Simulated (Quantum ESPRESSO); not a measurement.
# Strain and the band edges of KScSe2 (invented, CuAu-ordered zincblende type), part 2 of 3

What does a small strain do to the gap and valleys of KScSe2 (invented, CuAu-ordered zincblende type)? The cell was relaxed beforehand at this level; its volume lies 19.0 % under that of the starting entry.

Quantum ESPRESSO 7.5; DFT PBE, scalar-relativistic, plane waves, SG15 norm-conserving pseudopotentials.

So far. Step 2 (Ground state): At this level the gap is 2.28 eV on the k-mesh of the self-consistent run, which can miss the band edges. Step 3 (Curvature at the band edges): The refined gap is 2.277 eV, within a few meV of the value on the ground-state mesh.

## Step 8: Ground state of the strained cell: along x, +1 %

A stretch along x gives the potentials and stresses for that axis.

The cell differs from the one that the last finished run ended in (a 4.270 → 4.356 Å, b 4.270 → 4.313 Å, c 7.570 → 7.647 Å).

File relax.in:

```
&control
   calculation = 'relax'
   prefix = 'x'
   outdir = './tmp'
   pseudo_dir = './pseudo'
   tprnfor = .true.
   tstress = .true.
   forc_conv_thr = 1.5d-04
   etot_conv_thr = 1.0d-06
   nstep = 40
/
&system
   ibrav = 0
   nat = 4
   ntyp = 3
   ecutwfc = 60.0
   occupations = 'fixed'
   nbnd = 18
/
&electrons
   conv_thr = 1.0d-10
   mixing_beta = 0.7
   electron_maxstep = 100
/
&ions
/
ATOMIC_SPECIES
 K      39.0983  K.upf
 Sc     44.9559  Sc.upf
 Se     78.9710  Se.upf
CELL_PARAMETERS angstrom
     4.355878088    0.000000000    0.000000000
     0.000000000    4.312750582    0.000000000
     0.000000000    0.000000000    7.646644266
ATOMIC_POSITIONS crystal
 K      0.000000000   0.000000000   0.000000000
 Sc     0.500000000   0.500000000   0.500000000
 Se     0.000000000   0.500000000   0.311434223
 Se     0.500000000   0.000000000   0.688565777
K_POINTS automatic
 4 4 4 0 0 0
```

Run with:

```
> OMP_NUM_THREADS=1 mpirun -n 4 pw.x -nk 4 -in relax.in > relax.out
```

Output:

```text
[banner, memory and clock lines left out]
Program PWSCF v.7.5

     Message from routine setup:
     using ibrav=0 with symmetry is DISCOURAGED, use correct ibrav instead

     G-vector sticks info

     bravais-lattice index     =            0
     lattice parameter (alat)  =       8.2314  a.u.
     unit-cell volume          =     969.3878 (a.u.)^3
     number of atoms/cell      =            4
     number of atomic types    =            3
     number of electrons       =        32.00
[...]
bfgs converged in   8 scf cycles and   7 bfgs steps
     (criteria: energy <  1.0E-06 Ry, force <  1.5E-04 Ry/Bohr)

     End of BFGS Geometry Optimization

     Final energy             =    -186.9443098280 Ry

     File ./tmp/x.bfgs deleted, as requested
Begin final coordinates

ATOMIC_POSITIONS (crystal)
[...]
Se               0.0000000000        0.5000000000        0.3131517383
Se               0.5000000000        0.0000000000        0.6882235637
End final coordinates

     XML data file, charge density, pseudopotentials, collected wavefunctions
[key lines of the parts left out:]
!    total energy              =    -186.94430983 Ry
convergence has been achieved in   9 iterations
```

Wall time 2.4 min (4 MPI ranks of Arm Neoverse V2, shared host); peak memory 0.14 GiB.

Step by step:

| step | energy less that of the first step (eV) | largest force (eV/Å) |
| --- | --- | --- |
| 1 | 0.0000 | 0.1104 |
| 2 | -0.0004 | 0.0873 |
| 3 | -0.0008 | 0.0629 |
| 4 | -0.0010 | 0.0280 |
| 5 | -0.0010 | 0.0171 |
| 6 | -0.0011 | 0.0178 |
| 7 | -0.0011 | 0.0116 |
| 8 | -0.0011 | 0.0038 |

The atoms that moved most (Å):

| atom | dx | dy | dz | length |
| --- | --- | --- | --- | --- |
| Se3 | 0.000 | 0.000 | 0.013 | 0.013 |
| Sc2 | 0.000 | 0.000 | -0.007 | 0.007 |

The relaxation ends 0.3 meV an atom lower, with a largest force of 0.0038 eV/Å.

## Step 9: Strained cell: along x, +1 %

File bands.in:

```
&control
  verbosity = 'high'
   calculation = 'bands'
   prefix = 'x'
   outdir = './tmp'
   pseudo_dir = './pseudo'
/
&system
  nbnd = 24
   ibrav = 0
   nat = 4
   ntyp = 3
   ecutwfc = 60.0
   occupations = 'fixed'
/
&electrons
  diago_full_acc = .true.
  diago_thr_init = 1.0d-9
   conv_thr = 1.0d-10
   mixing_beta = 0.7
   electron_maxstep = 100
/
ATOMIC_SPECIES
 K      39.0983  K.upf
 Sc     44.9559  Sc.upf
 Se     78.9710  Se.upf
CELL_PARAMETERS angstrom
     4.355878088    0.000000000    0.000000000
     0.000000000    4.312750582    0.000000000
     0.000000000    0.000000000    7.646644266
ATOMIC_POSITIONS crystal
 K      0.000000000   0.000000000  -0.000477840
 Sc     0.500000000   0.500000000   0.499102538
 Se     0.000000000   0.500000000   0.313151738
 Se     0.500000000   0.000000000   0.688223564
K_POINTS crystal
 3
   0.500000000  0.500000000  0.500000000 1
   0.000000000  0.000000000  0.500000000 1
   0.000000000  0.000000000  0.000000000 1
```

Run with:

```
> OMP_NUM_THREADS=1 mpirun -n 4 pw.x -nk 4 -in bands.in > bands.out
```

Output:

```text
[banner, memory and clock lines left out]
Program PWSCF v.7.5

     Atomic positions and unit cell read from directory:
     ./tmp/x.save/

     Message from routine setup:
     using ibrav=0 with symmetry is DISCOURAGED, use correct ibrav instead

     Message from routine divide_et_impera:
     suboptimal parallelization: some nodes have no k-points

     G-vector sticks info

     bravais-lattice index     =            0
     lattice parameter (alat)  =       8.2314  a.u.
     unit-cell volume          =     969.3878 (a.u.)^3
     number of atoms/cell      =            4
[...]
k = 0.5000 0.5050 0.2848 (  7632 PWs)   bands (ev):

   -46.3571 -26.7465 -25.0197 -24.9347 -24.9296 -10.3791 -10.3735 -10.1855
    -8.0596  -8.0453   0.4048   1.0664   1.1653   1.9115   1.9440   2.1460
     4.9026   4.9131   5.5244   5.6451   6.2749   8.2183   8.3781   8.4061

          k = 0.0000 0.0000 0.2848 (  7564 PWs)   bands (ev):

[...]
k = 0.0000 0.0000 0.0000 (  7607 PWs)   bands (ev):

[...]
-8.5262  -8.0544   0.6376   1.3652   1.3963   1.4795   2.5974   2.6643
     5.3230   5.4641   5.5076   6.1380   7.1076   7.1141   7.9420   8.3760

     XML data file, pseudopotentials, collected wavefunctions
```

The job ended after 5.1 s (4 MPI ranks; peak memory 0.14 GiB).

From the highest filled level of the list; bands 1 to 16 are filled. Levels at the listed points:

| k1 | k2 | k3 | band 14 (eV) | band 15 (eV) | band 16 (eV) | band 17 (eV) | band 18 (eV) | band 19 (eV) |
| --- | --- | --- | --- | --- | --- | --- | --- | --- |
| 0.5 | 0.5 | 0.5 | -0.7528 | -0.7202 | -0.5183 | 2.238 | 2.249 | 2.86 |
| 0 | 0 | 0.5 | -1.264 | -0.0799 | -0.0131 | 2.582 | 2.844 | 3.111 |
| 0 | 0 | 0 | -1.185 | -0.0669 | 0 | 2.659 | 2.8 | 2.843 |

## Step 10: Ground state of the strained cell: along x, -1 %

The opposite sign, so that central differences cancel the even orders.

The cell differs from the one that the last finished run ended in (a 4.356 → 4.270 Å).

relax.in: that of step 8 with these lines changed.

```diff
@@ -31,3 +31,3 @@
 CELL_PARAMETERS angstrom
-     4.355878088    0.000000000    0.000000000
+     4.269623076    0.000000000    0.000000000
      0.000000000    4.312750582    0.000000000
```

Run with:

```
> OMP_NUM_THREADS=1 mpirun -n 4 pw.x -nk 4 -in relax.in > relax.out
```

Output:

```text
[banner, memory and clock lines left out]
Program PWSCF v.7.5

     Message from routine setup:
     using ibrav=0 with symmetry is DISCOURAGED, use correct ibrav instead

     G-vector sticks info

     bravais-lattice index     =            0
     lattice parameter (alat)  =       8.0684  a.u.
     unit-cell volume          =     950.1920 (a.u.)^3
     number of atoms/cell      =            4
     number of atomic types    =            3
     number of electrons       =        32.00
[...]
bfgs converged in   8 scf cycles and   7 bfgs steps
     (criteria: energy <  1.0E-06 Ry, force <  1.5E-04 Ry/Bohr)

     End of BFGS Geometry Optimization

     Final energy             =    -186.9442933986 Ry

     File ./tmp/x.bfgs deleted, as requested
Begin final coordinates

ATOMIC_POSITIONS (crystal)
[...]
Se               0.0000000000        0.5000000000        0.3096906971
Se               0.5000000000        0.0000000000        0.6889221009
End final coordinates

     XML data file, charge density, pseudopotentials, collected wavefunctions
[key lines of the parts left out:]
!    total energy              =    -186.94429340 Ry
convergence has been achieved in   9 iterations
```

Elapsed: 2.4 min, on 4 MPI ranks; peak memory 0.14 GiB.

Step by step:

| step | energy less that of the first step (eV) | largest force (eV/Å) |
| --- | --- | --- |
| 1 | 0.0000 | 0.1222 |
| 2 | -0.0005 | 0.0940 |
| 3 | -0.0009 | 0.0645 |
| 4 | -0.0011 | 0.0226 |
| 5 | -0.0012 | 0.0180 |
| 6 | -0.0012 | 0.0185 |
| 7 | -0.0012 | 0.0098 |
| 8 | -0.0012 | 0.0038 |

The atoms that moved most (Å):

| atom | dx | dy | dz | length |
| --- | --- | --- | --- | --- |
| Se3 | 0.000 | 0.000 | -0.013 | 0.013 |
| Sc2 | 0.000 | 0.000 | 0.007 | 0.007 |

The relaxed structure:

```xyz
4
Lattice="4.2696 0.0000 0.0000 0.0000 4.3128 0.0000 0.0000 0.0000 7.6466" Properties=species:S:1:pos:R:3 pbc="T T T"
K     0.0000    0.0000    0.0038
Sc    2.1348    2.1564    3.8301
Se    0.0000    2.1564    2.3681
Se    2.1348    0.0000    5.2679
```

The relaxation ends 0.3 meV an atom lower, with a largest force of 0.0038 eV/Å.

## Step 11: Strained cell: along x, -1 %

bands.in: that of step 9 with these lines changed.

```diff
@@ -27,3 +27,3 @@
 CELL_PARAMETERS angstrom
-     4.355878088    0.000000000    0.000000000
+     4.269623076    0.000000000    0.000000000
      0.000000000    4.312750582    0.000000000
@@ -31,6 +31,6 @@
 ATOMIC_POSITIONS crystal
- K      0.000000000   0.000000000  -0.000477840
- Sc     0.500000000   0.500000000   0.499102538
- Se     0.000000000   0.500000000   0.313151738
- Se     0.500000000   0.000000000   0.688223564
+ K      0.000000000   0.000000000   0.000498374
+ Sc     0.500000000   0.500000000   0.500888828
+ Se     0.000000000   0.500000000   0.309690697
+ Se     0.500000000   0.000000000   0.688922101
 K_POINTS crystal
```

Run with:

```
> OMP_NUM_THREADS=1 mpirun -n 4 pw.x -nk 4 -in bands.in > bands.out
```

Output:

```text
[banner, memory and clock lines left out]
Program PWSCF v.7.5

     Atomic positions and unit cell read from directory:
     ./tmp/x.save/

     Message from routine setup:
     using ibrav=0 with symmetry is DISCOURAGED, use correct ibrav instead

     Message from routine divide_et_impera:
     suboptimal parallelization: some nodes have no k-points

     G-vector sticks info

     bravais-lattice index     =            0
     lattice parameter (alat)  =       8.0684  a.u.
     unit-cell volume          =     950.1920 (a.u.)^3
     number of atoms/cell      =            4
[...]
k = 0.5000 0.4950 0.2792 (  7496 PWs)   bands (ev):

   -46.1661 -26.5674 -24.8269 -24.7532 -24.7480 -10.2138 -10.2078 -10.0118
    -7.9200  -7.9065   0.5411   1.1812   1.2999   2.0345   2.0675   2.2419
     5.0599   5.0704   5.7486   5.8288   6.4320   8.3607   8.5594   8.5890

          k = 0.0000 0.0000 0.2792 (  7396 PWs)   bands (ev):

[...]
k = 0.0000 0.0000 0.0000 (  7425 PWs)   bands (ev):

[...]
-8.4107  -7.9174   0.7283   1.5219   1.5571   1.6032   2.7546   2.8236
     5.5078   5.6129   5.6979   6.2389   7.3049   7.3107   8.1595   8.5166

     XML data file, pseudopotentials, collected wavefunctions
```

Wall time 4.1 s (4 MPI ranks); peak memory 0.14 GiB.

From the highest filled level of the list; bands 1 to 16 are filled. Levels at the listed points:

| k1 | k2 | k3 | band 14 (eV) | band 15 (eV) | band 16 (eV) | band 17 (eV) | band 18 (eV) | band 19 (eV) |
| --- | --- | --- | --- | --- | --- | --- | --- | --- |
| 0.5 | 0.5 | 0.5 | -0.7891 | -0.756 | -0.5816 | 2.236 | 2.247 | 2.925 |
| 0 | 0 | 0.5 | -1.261 | -0.0844 | -0.0154 | 2.587 | 2.875 | 3.077 |
| 0 | 0 | 0 | -1.22 | -0.069 | 0 | 2.684 | 2.789 | 2.874 |

## Step 12: Ground state of the strained cell: along z, +1 %

A stretch along z gives the potentials and stresses for that axis.

The cell differs from the one that the last finished run ended in (a 4.270 → 4.313 Å, c 7.647 → 7.723 Å).

relax.in: that of step 10 with these lines changed.

```diff
@@ -31,5 +31,5 @@
 CELL_PARAMETERS angstrom
-     4.269623076    0.000000000    0.000000000
+     4.312750582    0.000000000    0.000000000
      0.000000000    4.312750582    0.000000000
-     0.000000000    0.000000000    7.646644266
+     0.000000000    0.000000000    7.723110709
 ATOMIC_POSITIONS crystal
```

Run with:

```
> OMP_NUM_THREADS=1 mpirun -n 4 pw.x -nk 4 -in relax.in > relax.out
```

Output:

```text
[banner, memory and clock lines left out]
Program PWSCF v.7.5

     Message from routine setup:
     using ibrav=0 with symmetry is DISCOURAGED, use correct ibrav instead

     G-vector sticks info

     bravais-lattice index     =            0
     lattice parameter (alat)  =       8.1499  a.u.
     unit-cell volume          =     969.3878 (a.u.)^3
     number of atoms/cell      =            4
     number of atomic types    =            3
     number of electrons       =        32.00
[...]
bfgs converged in   6 scf cycles and   5 bfgs steps
     (criteria: energy <  1.0E-06 Ry, force <  1.5E-04 Ry/Bohr)

     End of BFGS Geometry Optimization

     Final energy             =    -186.9442825021 Ry

     File ./tmp/x.bfgs deleted, as requested
Begin final coordinates

ATOMIC_POSITIONS (crystal)
[...]
Se               0.0000000000        0.5000000000        0.3120853416
Se               0.5000000000        0.0000000000        0.6879146584
End final coordinates

     XML data file, charge density, pseudopotentials, collected wavefunctions
[key lines of the parts left out:]
!    total energy              =    -186.94428250 Ry
convergence has been achieved in   8 iterations
```

The job ended after 78 s (4 MPI ranks; peak memory 0.14 GiB).

## Step 13: Strained cell: along z, +1 %

bands.in: that of step 11 with these lines changed.

```diff
@@ -27,10 +27,10 @@
 CELL_PARAMETERS angstrom
-     4.269623076    0.000000000    0.000000000
+     4.312750582    0.000000000    0.000000000
      0.000000000    4.312750582    0.000000000
-     0.000000000    0.000000000    7.646644266
+     0.000000000    0.000000000    7.723110709
 ATOMIC_POSITIONS crystal
- K      0.000000000   0.000000000   0.000498374
- Sc     0.500000000   0.500000000   0.500888828
- Se     0.000000000   0.500000000   0.309690697
- Se     0.500000000   0.000000000   0.688922101
+ K      0.000000000   0.000000000   0.000000000
+ Sc     0.500000000   0.500000000   0.500000000
+ Se     0.000000000   0.500000000   0.312085342
+ Se     0.500000000   0.000000000   0.687914658
 K_POINTS crystal
```

Run with:

```
> OMP_NUM_THREADS=1 mpirun -n 4 pw.x -nk 4 -in bands.in > bands.out
```

Output:

```text
[banner, memory and clock lines left out]
Program PWSCF v.7.5

     Atomic positions and unit cell read from directory:
     ./tmp/x.save/

     Message from routine setup:
     using ibrav=0 with symmetry is DISCOURAGED, use correct ibrav instead

     Message from routine divide_et_impera:
     suboptimal parallelization: some nodes have no k-points

     G-vector sticks info

     bravais-lattice index     =            0
     lattice parameter (alat)  =       8.1499  a.u.
     unit-cell volume          =     969.3878 (a.u.)^3
     number of atoms/cell      =            4
[...]
k = 0.5000 0.5000 0.2792 (  7624 PWs)   bands (ev):

   -46.3416 -26.7820 -24.9988 -24.9193 -24.9193 -10.4111 -10.4111 -10.2157
    -8.0398  -8.0398   0.4234   1.0785   1.1843   1.9242   1.9242   2.1380
     4.9281   4.9281   5.5800   5.6701   6.2619   8.1553   8.3918   8.3918

          k = 0.0000 0.0000 0.2792 (  7604 PWs)   bands (ev):

[...]
k = 0.0000 0.0000 0.0000 (  7567 PWs)   bands (ev):

[...]
-8.5152  -8.0519   0.6272   1.4140   1.4140   1.4802   2.6642   2.6642
     5.3456   5.4229   5.5365   6.1171   7.1279   7.1279   7.9508   8.3421

     XML data file, pseudopotentials, collected wavefunctions
```

Elapsed: 4.5 s, on 4 MPI ranks; peak memory 0.14 GiB.

From the highest filled level of the list; bands 1 to 16 are filled. Levels at the listed points:

| k1 | k2 | k3 | band 14 (eV) | band 15 (eV) | band 16 (eV) | band 17 (eV) | band 18 (eV) | band 19 (eV) |
| --- | --- | --- | --- | --- | --- | --- | --- | --- |
| 0.5 | 0.5 | 0.5 | -0.74 | -0.74 | -0.5262 | 2.264 | 2.264 | 2.916 |
| 0 | 0 | 0.5 | -1.246 | -0.0134 | -0.0134 | 2.598 | 2.873 | 3.059 |
| 0 | 0 | 0 | -1.184 | 0 | 0 | 2.681 | 2.759 | 2.872 |

## Step 14: Ground state of the strained cell: along z, -1 %

The same strain reversed: the difference of the two runs gives the linear term.

The cell differs from the one that the last finished run ended in (c 7.723 → 7.570 Å).

relax.in: that of step 12 with these lines changed.

```diff
@@ -33,3 +33,3 @@
      0.000000000    4.312750582    0.000000000
-     0.000000000    0.000000000    7.723110709
+     0.000000000    0.000000000    7.570177823
 ATOMIC_POSITIONS crystal
```

Run with:

```
> OMP_NUM_THREADS=1 mpirun -n 4 pw.x -nk 4 -in relax.in > relax.out
```

Output:

```text
[banner, memory and clock lines left out]
Program PWSCF v.7.5

     Message from routine setup:
     using ibrav=0 with symmetry is DISCOURAGED, use correct ibrav instead

     G-vector sticks info

     bravais-lattice index     =            0
     lattice parameter (alat)  =       8.1499  a.u.
     unit-cell volume          =     950.1920 (a.u.)^3
     number of atoms/cell      =            4
     number of atomic types    =            3
     number of electrons       =        32.00
[...]
bfgs converged in   6 scf cycles and   5 bfgs steps
     (criteria: energy <  1.0E-06 Ry, force <  1.5E-04 Ry/Bohr)

     End of BFGS Geometry Optimization

     Final energy             =    -186.9442805593 Ry

     File ./tmp/x.bfgs deleted, as requested
Begin final coordinates

ATOMIC_POSITIONS (crystal)
[...]
Se               0.0000000000        0.5000000000        0.3107727633
Se               0.5000000000        0.0000000000        0.6892272367
End final coordinates

     XML data file, charge density, pseudopotentials, collected wavefunctions
[key lines of the parts left out:]
!    total energy              =    -186.94428056 Ry
convergence has been achieved in   8 iterations
```

Elapsed: 76 s, on 4 MPI ranks; peak memory 0.14 GiB.

[end of part 2 of 3]

[Launcher and loader lines and one remark on files are left out of these logs.]

[Logs are printed without paths, hosts, clocks, repeated set-up lines and the standing remarks that a program may print on its own settings, such as how far it seeks lower states.]

[Hosts, paths, dates, database ids (printed as entryN), source tags and the programs' standing remarks are cut or masked in the printed files.]
